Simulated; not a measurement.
# Simulated STM of Ta(111)

Aim: Tersoff-Hamann images and vacuum spectra of Ta(111).

Calculated with an electronic-structure code; plane-wave DFT, r2SCAN, built-in PAW, in the first sound run; inputs show where later runs differ.

Report form: the programs' logs are mostly left out.

## (1) The structure

The cell holds 10 atoms: 10 Ta. Cell: a = 4.681 Å, b = 4.681 Å, c = 25.600 Å, α = 90.0°, β = 90.0°, γ = 120.0°. Vacuum lies along c.

## (2) Relaxation

The structure is relaxed first, because levels and dipoles at a surface follow the positions of the outer atoms.

input.yaml

```yaml
crystal:
  lattice:
    - [4.68104689, 0.0, 0.0]
    - [-2.34052345, 4.05390552, 0.0]
    - [0.0, 0.0, 25.5996322596]
  atoms:
    - { symbol: Ta, position: [0.0, 0.0, 0.3320360197] }
    - { symbol: Ta, position: [0.66666667, 0.33333333, 0.3693613486] }
    - { symbol: Ta, position: [0.33333333, 0.66666667, 0.4066866776] }
    - { symbol: Ta, position: [0.0, 0.0, 0.4440120066] }
    - { symbol: Ta, position: [0.66666667, 0.33333333, 0.4813373355] }
    - { symbol: Ta, position: [0.33333333, 0.66666667, 0.5186626645] }
    - { symbol: Ta, position: [0.0, 0.0, 0.5559879934] }
    - { symbol: Ta, position: [0.66666667, 0.33333333, 0.5933133224] }
    - { symbol: Ta, position: [0.33333333, 0.66666667, 0.6306386514] }
    - { symbol: Ta, position: [0.0, 0.0, 0.6679639803] }
kpoints:
  mp_grid: { grid: [7, 7, 1] }
hamiltonian:
  xc: r2scan
scf:
  occupations: { method: fermi_dirac, width: 0.1 }
  convergence: { dr2_threshold: 1.0e-08 }
efield:
  axis: 3
  dipole_correction: true
  ramp_position: 0.97
  ramp_width: 0.06
relax:
  f_tol: 0.015
  max_steps: 90
  constraints: [{ sites: [0, 1, 2] }]
output:
  write_potential: true
  write_density: true
  volumetric_format: npy
```

On the command line:

```console
dft run input.yaml --threads 4 --pin off --max-ram 6144MiB --backend cpu --events-out ev --progress --plain --runs-dir out
```

Wall time 75 s (4 threads of Intel Xeon Platinum 8488C (Sapphire Rapids), shared host); peak memory 2.1 GiB; 4.7 min of CPU time.

Relaxation path:

```csv
step,energy less that of the first step (eV),largest force component (eV/Å)
1,0.0000,2.0765
2,-0.4131,0.6077
3,-0.5137,0.2511
4,-0.5254,0.1267
5,-0.5265,0.0241
6,-0.5265,0.0109
```

Forces are held to the 6 operations that the run works with; a distortion that breaks them can't arise in this run.

The atoms that moved most (Å):

```csv
atom,dx,dy,dz,length
Ta10,0.000,0.000,-0.410,0.410
Ta9,0.000,0.000,-0.215,0.215
Ta4,0.000,0.000,-0.149,0.149
Ta7,0.000,0.000,-0.148,0.148
Ta6,0.000,0.000,-0.108,0.108
Ta5,0.000,0.000,-0.071,0.071
Ta8,0.000,0.000,-0.011,0.011
```

The relaxed structure:

```cif
data_structure
_symmetry_space_group_name_H-M 'P 1'
_symmetry_Int_Tables_number 1
_cell_length_a 4.6810
_cell_length_b 4.6810
_cell_length_c 25.5996
_cell_angle_alpha 90.000
_cell_angle_beta 90.000
_cell_angle_gamma 120.000
_cell_volume 485.79
loop_
_atom_site_label
_atom_site_type_symbol
_atom_site_fract_x
_atom_site_fract_y
_atom_site_fract_z
_atom_site_occupancy
Ta1 Ta 0.00000 0.00000 0.33204 1
Ta2 Ta 0.66667 0.33333 0.36936 1
Ta3 Ta 0.33333 0.66667 0.40669 1
Ta4 Ta 0.00000 0.00000 0.43819 1
Ta5 Ta 0.66667 0.33333 0.47855 1
Ta6 Ta 0.33333 0.66667 0.51444 1
Ta7 Ta 0.00000 0.00000 0.55020 1
Ta8 Ta 0.66667 0.33333 0.59286 1
Ta9 Ta 0.33333 0.66667 0.62225 1
Ta10 Ta 0.00000 0.00000 0.65197 1
```

Numbers from this step:

| Item | Value |
| --- | --- |
| energy at zero smearing | -99435.7317 eV |
| work function, upper face | 3.839 eV |
| work function, lower face | 3.521 eV |
| dipole along the normal | -0.03332 e·Å |
| step between the vacuum levels | 0.3177 eV |

The relaxation took 6 steps and lowered the energy by 0.53 eV; the largest force on the free atoms ends at 0.011 eV/Å.

The work function of the upper face is 3.84 eV.

## (3) Images and spectra

This step: plane-wave DFT, r2SCAN, built-in PAW; Tersoff-Hamann images.

In the Tersoff-Hamann model the current follows the density of the states between the Fermi level and the bias, at the tip's place. That density is a faint tail, so the mesh is dense, empty bands are added and converged tightly, and narrow windows give the spectrum.

input.yaml

```yaml
crystal:
  lattice:
    - [4.6810468882, 2.9e-09, 0.0]
    - [-2.3405234466, 4.0539055201, 0.0]
    - [0.0, 0.0, 25.5996322596]
  atoms:
    - { symbol: Ta, position: [0.0, 0.0, 0.3320360197] }
    - { symbol: Ta, position: [0.6666666667, 0.3333333333, 0.3693613486] }
    - { symbol: Ta, position: [0.3333333333, 0.6666666667, 0.4066866776] }
    - { symbol: Ta, position: [0.0, 0.0, 0.4381861519] }
    - { symbol: Ta, position: [0.6666666667, 0.3333333333, 0.4785470628] }
    - { symbol: Ta, position: [0.3333333333, 0.6666666667, 0.5144425168] }
    - { symbol: Ta, position: [0.0, 0.0, 0.5502033744] }
    - { symbol: Ta, position: [0.6666666667, 0.3333333333, 0.5928646482] }
    - { symbol: Ta, position: [0.3333333333, 0.6666666667, 0.6222461006] }
    - { symbol: Ta, position: [0.0, 0.0, 0.6519663294] }
kpoints:
  mp_grid: { grid: [18, 18, 1] }
hamiltonian:
  xc: r2scan
scf:
  occupations: { method: fermi_dirac, width: 0.05 }
  convergence: { dr2_threshold: 1.0e-09 }
  n_extra_bands: 22
efield:
  axis: 3
  dipole_correction: true
  ramp_position: 0.97
  ramp_width: 0.06
output:
  band_densities:
    - { e_range: [-0.2, 0] }
    - { e_range: [-0.7, 0] }
    - { e_range: [-1.5, 0] }
    - { e_range: [0, 0.2] }
    - { e_range: [0, 0.7] }
    - { e_range: [0, 1.5] }
    - { e_range: [-2.0, -1.8] }
    - { e_range: [-1.8, -1.6] }
    - { e_range: [-1.6, -1.4] }
    - { e_range: [-1.4, -1.2] }
    - { e_range: [-1.2, -1.0] }
    - { e_range: [-1.0, -0.8] }
    - { e_range: [-0.8, -0.6] }
    - { e_range: [-0.6, -0.4] }
    - { e_range: [-0.4, -0.2] }
    - { e_range: [0.2, 0.4] }
    - { e_range: [0.4, 0.6] }
    - { e_range: [0.6, 0.8] }
    - { e_range: [0.8, 1.0] }
    - { e_range: [1.0, 1.2] }
    - { e_range: [1.2, 1.4] }
    - { e_range: [1.4, 1.6] }
    - { e_range: [1.6, 1.8] }
    - { e_range: [1.8, 2.0] }
  band_residual_tolerance: 0.0001
  dos: { projected: true, e_range: [-5, 4] }
  write_potential: true
  write_density: true
  volumetric_format: npy
```

Elapsed: 1.7 min, on 4 threads; peak memory 3.5 GiB.

Numbers from this step:

* energy at zero smearing: -99435.7197 eV
* work function, upper face: 3.842 eV
* work function, lower face: 3.507 eV
* dipole along the normal: -0.03510 e·Å
* decay constant at -0.2 V: 1.037 Å⁻¹
* decay constant at -0.7 V: 1.082 Å⁻¹
* decay constant at -1.5 V: 1.120 Å⁻¹
* decay constant at +0.2 V: 0.9998 Å⁻¹
* decay constant at +0.7 V: 0.9732 Å⁻¹
* decay constant at +1.5 V: 0.9601 Å⁻¹
* step between the vacuum levels: 0.3347 eV

Tip height over the top atom over a1 and a2. Constant current at the density 2.292e-03 e/Å^3, sample bias +0.7 V.

Values in Å, 12 rows by 16 columns, each cell a mean:
```
2.67 2.65 2.62 2.58 2.55 2.52 2.50 2.49 2.49 2.50 2.52 2.55 2.59 2.62 2.65 2.67
2.62 2.61 2.59 2.57 2.55 2.54 2.54 2.53 2.54 2.55 2.56 2.57 2.59 2.61 2.63 2.63
2.55 2.55 2.55 2.56 2.56 2.56 2.56 2.56 2.56 2.56 2.55 2.55 2.55 2.55 2.55 2.55
2.50 2.52 2.54 2.55 2.56 2.57 2.57 2.56 2.55 2.53 2.51 2.49 2.47 2.46 2.46 2.48
2.45 2.49 2.53 2.55 2.56 2.56 2.56 2.54 2.50 2.46 2.42 2.38 2.35 2.34 2.36 2.40
2.44 2.49 2.53 2.55 2.56 2.55 2.53 2.49 2.44 2.38 2.32 2.27 2.25 2.26 2.31 2.37
2.45 2.50 2.54 2.56 2.55 2.53 2.49 2.42 2.34 2.26 2.20 2.16 2.17 2.22 2.29 2.37
2.48 2.53 2.56 2.56 2.55 2.50 2.44 2.36 2.27 2.19 2.13 2.12 2.15 2.23 2.31 2.40
2.54 2.58 2.59 2.58 2.54 2.48 2.40 2.31 2.22 2.16 2.14 2.16 2.22 2.30 2.39 2.47
2.60 2.62 2.62 2.59 2.54 2.46 2.38 2.31 2.24 2.22 2.22 2.25 2.31 2.39 2.47 2.54
2.66 2.66 2.64 2.60 2.54 2.47 2.41 2.36 2.33 2.33 2.35 2.38 2.44 2.51 2.57 2.63
2.68 2.67 2.64 2.59 2.54 2.49 2.45 2.42 2.41 2.42 2.44 2.48 2.53 2.58 2.63 2.67
```
Columns: a1 from 0 to 0.944; rows upwards: a2 from 0 to 0.944.

Tip height over the top atom over a1 and a2. Constant current at the density 1.396e-04 e/Å^3, sample bias +0.7 V.

Ten even steps from '_' (3.91 Å) to '@' (4.04 Å):
```
@@@@%%%%%%################%%%%%%@@@@
%%%%%%%%%%%%%%%%%%%%%%%%%%%%%%%%%%%%
%%%%%%%%%%%%%%@@@@%%%%%%%%%%%%%%%%%%
##%%%%%%@@@@@@@@@@@@@@%%%%%%########
####%%%%@@@@@@@@@@@@%%%%####********
**##%%%%@@@@@@@@@@%%%%##**++++++++++
**##%%@@@@@@@@@@@@%%##**++========++
++##%%@@@@@@@@@@%%##++==----::----==
++##%%%%@@@@%%%%##++==--::....::--==
++##%%%%@@%%%%##++==--....__....--==
**##%%%%%%%%##**==--..________..--==
**##%%%%%%##**++--::..______..::--++
##%%%%%%%%##++==--..________..--==++
##%%%%%%##**++==::....__....::==++**
%%%%%%%%##**++==--::....::--==++**##
%%@@%%%%##**++==----------==++**##%%
@@@@%%%%##**++++========++++**##%%%%
@@@@%%%%####****++++++****####%%%%@@
```
Columns: a1 from 0 to 0.944; rows upwards: a2 from 0 to 0.944.

Tip height over the top atom over a1 and a2. Constant current at the density 2.227e-04 e/Å^3, sample bias +1.5 V.

Ten even steps from '_' (3.80 Å) to '@' (4.08 Å):
```
@@@@@@%%%%################%%%%@@@@@@
@@@@@@%%%%%%%%######%%%%%%%%@@@@@@@@
@@%%%%%%%%%%%%%%%%%%%%%%%%%%%%@@@@@@
%%%%%%%%%%%%%%@@%%%%%%%%%%%%%%%%%%%%
####%%%%%%@@@@@@@@%%%%%%############
**##%%%%%%@@@@@@%%%%%%##************
**####%%@@@@@@@@%%####**++++====++++
**####%%%%@@%%%%####**++==------==++
++####%%%%%%%%####++==--::::::::--==
**##%%%%%%%%%%##**==--::......::--==
**##%%%%%%%%##**++--::..____..::--++
**##%%%%%%##**++==::..______..::==++
##%%%%%%%%##**++--::..____..::--++**
%%%%@@%%%%##**==--::......::--==**##
@@@@@@@@%%##**==--::::::::--==**##%%
@@@@@@@@%%##**++==------==++**##%%@@
@@@@@@@@%%##**++++====++++**##%%@@@@
@@@@@@@@%%##******++******##%%@@@@@@
```
Columns: a1 from 0 to 0.944; rows upwards: a2 from 0 to 0.944.

Tip height over the top atom over a1 and a2. Constant current at the density 1.158e-03 e/Å^3, sample bias -0.7 V.

Ten even steps from '0' (2.03 Å) to '9' (2.76 Å):
```
998876655556678899
988776666666778899
887776666667778888
777766666667777777
666666776666666666
566667776666555555
556667766655444444
456666666544332334
456666665432211223
456666654321101123
566776654210000124
567776543210001234
677776543100001345
788876542110112456
888876543211234567
999876543222345678
999876544334456789
999876554445567899
```
Columns: a1 from 0 to 0.944; rows upwards: a2 from 0 to 0.944.

Density over a1 and a2. Constant height 4 Å over the top atom, sample bias +0.7 V.

Ten even steps from '_' (1.19 × 1e-4 e/Å³) to '@' (1.52 × 1e-4 e/Å³):
```
@@@@%%%%####************####%%%%@@@@
%%%%%%%%%%##############%%%%%%%%%%%%
%%%%%%%%%%%%%%%%%%%%%%%%%%%%%%%%%%%%
####%%%%%%@@@@@@@@@@%%%%%%##########
**####%%@@@@@@@@@@@@%%####**********
****##%%@@@@@@@@@@%%##****++======++
++**##%%@@@@@@@@%%##**++==--------==
++**##%%@@@@@@%%##**++==--::::::--==
++**##%%@@@@%%##**++--::........::--
++**##%%%%%%##**++--::..______..::--
++**##%%%%##**++==::..________..::==
**##%%%%%%##**==--..__________..--==
**##%%%%##**++--::..________..::--++
##%%%%%%##**==--::..______..::--==**
%%%%%%%%##**==--::........::--==**##
%%@@%%%%##**==----::::::----==**##%%
@@@@%%%%##**++====----====++**##%%%%
@@@@%%%%##****++++++++++****##%%%%@@
```
Columns: a1 from 0 to 0.944; rows upwards: a2 from 0 to 0.944.

The local density of states 4 A over the top atom by energy, zero at the Fermi level; values in e/(Å³ eV):

```csv
energy (eV),mean over the cell,over Ta (atom 10)
-1.90,1.1e-5,6.3e-6
-1.70,9.7e-6,6.6e-6
-1.50,1.2e-5,1.0e-5
-1.30,1.3e-5,8.6e-6
-1.10,2.1e-5,2.2e-5
-0.90,3.3e-5,3.3e-5
-0.70,4.4e-5,3.5e-5
-0.50,2.6e-5,3.8e-5
-0.30,3.4e-5,4.7e-5
-0.10,1.6e-4,1.9e-4
0.10,1.5e-4,1.9e-4
0.30,1.4e-4,1.4e-4
0.50,3.1e-4,3.1e-4
0.70,1.2e-4,1.2e-4
0.90,7.6e-5,9.0e-5
1.10,1.0e-4,1.5e-4
1.30,1.2e-4,1.9e-4
1.50,3.1e-4,4.2e-4
1.70,2.2e-4,3.7e-4
1.90,7.8e-4,0.00140
```

States from 0 to 0.7 eV. Planar mean of the window's density against height over the top atom:

```csv
height over the top atom (Å),planar mean of the window's density (e/Å³)
1.50,0.0112
1.75,0.00781
2.00,0.00529
2.25,0.00351
2.50,0.00229
2.75,0.00147
3.00,9.4e-4
3.25,5.9e-4
3.50,3.7e-4
3.75,2.3e-4
4.00,1.4e-4
4.25,8.5e-5
4.50,5.2e-5
4.75,3.2e-5
5.00,1.9e-5
5.25,1.2e-5
5.50,7.0e-6
5.75,4.2e-6
6.00,2.6e-6
6.25,1.5e-6
6.50,9.2e-7
6.75,5.5e-7
7.00,3.3e-7
```

Projected DOS per atom over height of the atomic layer and energy from the Fermi level. Layers: Ta Ta Ta Ta Ta Ta Ta Ta Ta Ta from below.

Values in states/eV, 22 rows by 10 columns, each cell a mean:
```
0.84 1.06 0.87 1.53 0.97 0.79 1.17 0.93 0.86 0.92
1.29 1.09 1.03 1.31 0.79 0.73 1.16 1.40 0.82 1.29
1.31 0.79 0.59 0.85 0.69 0.50 0.80 0.88 0.48 1.16
1.76 0.68 0.74 0.57 0.63 0.53 0.57 1.04 0.62 1.86
1.65 0.71 0.81 0.53 0.59 0.51 0.50 0.83 0.60 1.72
1.31 0.66 0.92 0.27 0.64 0.39 0.35 0.73 0.58 0.70
0.89 0.39 0.70 0.27 0.48 0.31 0.32 0.67 0.46 0.73
0.92 0.44 0.61 0.34 0.47 0.34 0.29 0.54 0.44 0.77
1.15 0.83 0.69 0.54 0.52 0.56 0.68 0.75 1.11 1.09
2.35 1.32 0.75 1.18 0.87 0.71 1.11 0.72 1.31 1.68
2.63 1.57 1.30 1.27 1.28 1.33 1.20 1.11 1.65 1.85
1.62 1.78 1.02 0.96 1.21 1.30 1.14 1.27 1.74 1.92
1.25 1.31 1.24 0.96 1.47 2.03 1.13 1.37 1.19 1.42
1.46 1.68 1.65 1.83 1.69 1.49 1.35 1.35 1.23 1.18
0.99 1.08 0.85 0.47 0.76 0.57 0.82 0.98 1.24 1.21
0.36 0.38 0.42 0.54 0.30 0.32 0.55 0.38 0.51 0.49
0.84 0.76 1.01 1.03 0.67 0.74 0.93 0.84 0.77 0.74
0.70 0.86 1.24 1.18 0.99 0.94 1.14 1.48 1.16 1.15
0.49 0.76 0.79 0.92 0.81 0.75 0.81 0.63 0.64 0.42
0.21 0.43 0.59 0.63 0.68 0.66 0.64 0.53 0.45 0.26
0.32 0.47 0.49 0.56 0.69 0.70 0.60 0.52 0.48 0.34
0.19 0.25 0.25 0.26 0.30 0.30 0.27 0.27 0.26 0.20
```
Columns: height of the atomic layer (Å) from 8.5 to 16.7 (not evenly spaced); rows upwards: energy from the Fermi level (eV) from -4.97 to 3.92.

Band density in the ca plane at fractional y = 0.000, with atoms of Ta within 0.2 Å of it.

Ten steps, logarithmic in the rise over the least value, from '0' (0.00 Å⁻³) to '9' (0.11 Å⁻³), each cell a mean:
```
01235787788877766765677677889877986431000000
00124567876665676555556765666677565321000000
00122356765444555444455554444566443221000000
00112345555444444444444444334455433211000000
00112344554444444344444444444444432210000000
00112334444444433334443334445444432210000000
00112344444444443334443334444444432210000000
00112345554444444444444444344454433210000000
00112346655444555444455544334555443211000000
00123457765555566544555654555576554321000000
00135677877766676655566776778777776421000000
01236898789877767765688678899977997531000000
```
Columns run along c (16.0 Å, from fractional 0.22 to 0.85 of the cell), rows up along a (4.7 Å). Atoms in or near the plane, at fractional coordinates: Ta at (0.33, 0.00), Ta at (0.44, 0.00), Ta at (0.55, 0.00), Ta at (0.65, 0.00).

Band density in the ca plane at fractional y = 0.000, with atoms of Ta within 0.2 Å of it.

Values in Å⁻³, 7 rows by 16 columns, each cell a mean:
```
0.00 0.03 0.15 0.15 0.09 0.09 0.07 0.07 0.10 0.10 0.13 0.13 0.05 0.00 0.00 0.00
0.00 0.01 0.06 0.08 0.04 0.05 0.04 0.04 0.05 0.03 0.05 0.06 0.01 0.00 0.00 0.00
0.00 0.01 0.03 0.04 0.04 0.03 0.04 0.04 0.03 0.03 0.04 0.03 0.01 0.00 0.00 0.00
0.00 0.01 0.02 0.04 0.04 0.03 0.04 0.05 0.03 0.04 0.05 0.02 0.01 0.00 0.00 0.00
0.00 0.01 0.03 0.05 0.03 0.03 0.04 0.04 0.04 0.03 0.04 0.03 0.01 0.00 0.00 0.00
0.00 0.01 0.09 0.10 0.05 0.06 0.05 0.05 0.06 0.04 0.06 0.08 0.02 0.00 0.00 0.00
0.00 0.04 0.18 0.16 0.12 0.10 0.09 0.08 0.10 0.13 0.16 0.15 0.07 0.00 0.00 0.00
```
Columns run along c (16.0 Å, from fractional 0.22 to 0.85 of the cell), rows up along a (4.7 Å). Atoms in or near the plane, at fractional coordinates: Ta at (0.33, 0.00), Ta at (0.44, 0.00), Ta at (0.55, 0.00), Ta at (0.65, 0.00).

Band density in the ca plane at fractional y = 0.000, with atoms of Ta within 0.2 Å of it.

Ten steps, logarithmic in the rise over the least value, from '0' (0.00 Å⁻³) to '9' (0.41 Å⁻³), each cell a mean:
```
01235898889888888877788888889888986421000000
00134678987776788766677887777898765321000000
00123567776666677666667766666777653210000000
00123456666666666666666666666666543210000000
00123445566666666677766666677665543210000000
00122345566776656677766556777765433210000000
00122345566776666677766556677665433210000000
00123455666666666667766666666666543210000000
00123456776666666666666666666776543210000000
00124578887666777666667776677788654311000000
00135789988877888776778888888898875321000000
01236898889888878987799789999888986421000000
```
Columns run along c (16.0 Å, from fractional 0.22 to 0.85 of the cell), rows up along a (4.7 Å). Atoms in or near the plane, at fractional coordinates: Ta at (0.33, 0.00), Ta at (0.44, 0.00), Ta at (0.55, 0.00), Ta at (0.65, 0.00).

By hand: a state at energy E under a flat barrier decays with κ = 0.512 √(barrier in eV) Å⁻¹. For the window at +0.2 V the mean barrier is 3.84 − (+0.10) = 3.74 eV, so κ = 0.99 Å⁻¹ for states at the zone centre; the fit gives 1.00 Å⁻¹. The two agree.

Over the biases and setpoints the corrugation runs from 0.13 to 0.93 Å.

## (4) A changed input

A run with a changed input: it repeats the earlier run that gave the images with kpoints.mp_grid.grid from [18, 18, 1] to [4, 4, 1]; its output block differs too.

input.yaml, the sections that differ from step 3:

```yaml
kpoints:
  mp_grid: { grid: [4, 4, 1] }
output:
  band_densities: [{ e_range: [-0.7, 0] }, { e_range: [0, 0.7] }]
  write_potential: true
  write_density: true
  volumetric_format: npy
# crystal, hamiltonian, scf, efield: as in step 3
```

Elapsed: 12 s, on 4 threads; peak memory 1.9 GiB.

```csv
quantity,this run,earlier run,difference
"work function, upper face (eV)",3.843,3.842,0.0010
"work function, lower face (eV)",3.490,3.507,-0.018
dipole along the normal (e·Å),-0.03705,-0.03510,-0.0020
decay constant at -0.7 V (Å⁻¹),1.055,1.082,-0.027
"corrugation at -0.7 V, setpoint from 2.5 Å (Å)",0.8182,0.7364,0.082
decay constant at +0.7 V (Å⁻¹),0.9663,0.9732,-0.0069
"corrugation at +0.7 V, setpoint from 2.5 Å (Å)",0.5004,0.5796,-0.079
```

What moves beyond 0.01 in its unit (for the dipole 0.5 % and 5e-5 e·Å, for corrugations under 0.1 Å a tenth of their size): dipole along the normal (-0.00195 e·Å), corrugation at -0.7 V, setpoint from 2.5 Å (+0.0817 Å), corrugation at +0.7 V, setpoint from 2.5 Å (-0.0792 Å), decay constant at -0.7 V (-0.0265 Å⁻¹) and work function, lower face (-0.0176 eV).

The change shows in the results, which are not taken further.

[end of part 1 of 2]

[Logs are printed without paths, hosts, clocks, repeated set-up lines and the standing remarks that a program may print on its own settings, such as how far it seeks lower states.]

[Hosts, paths, dates, database ids (printed as entryN), source tags and the programs' standing remarks are cut or masked in the printed files.]
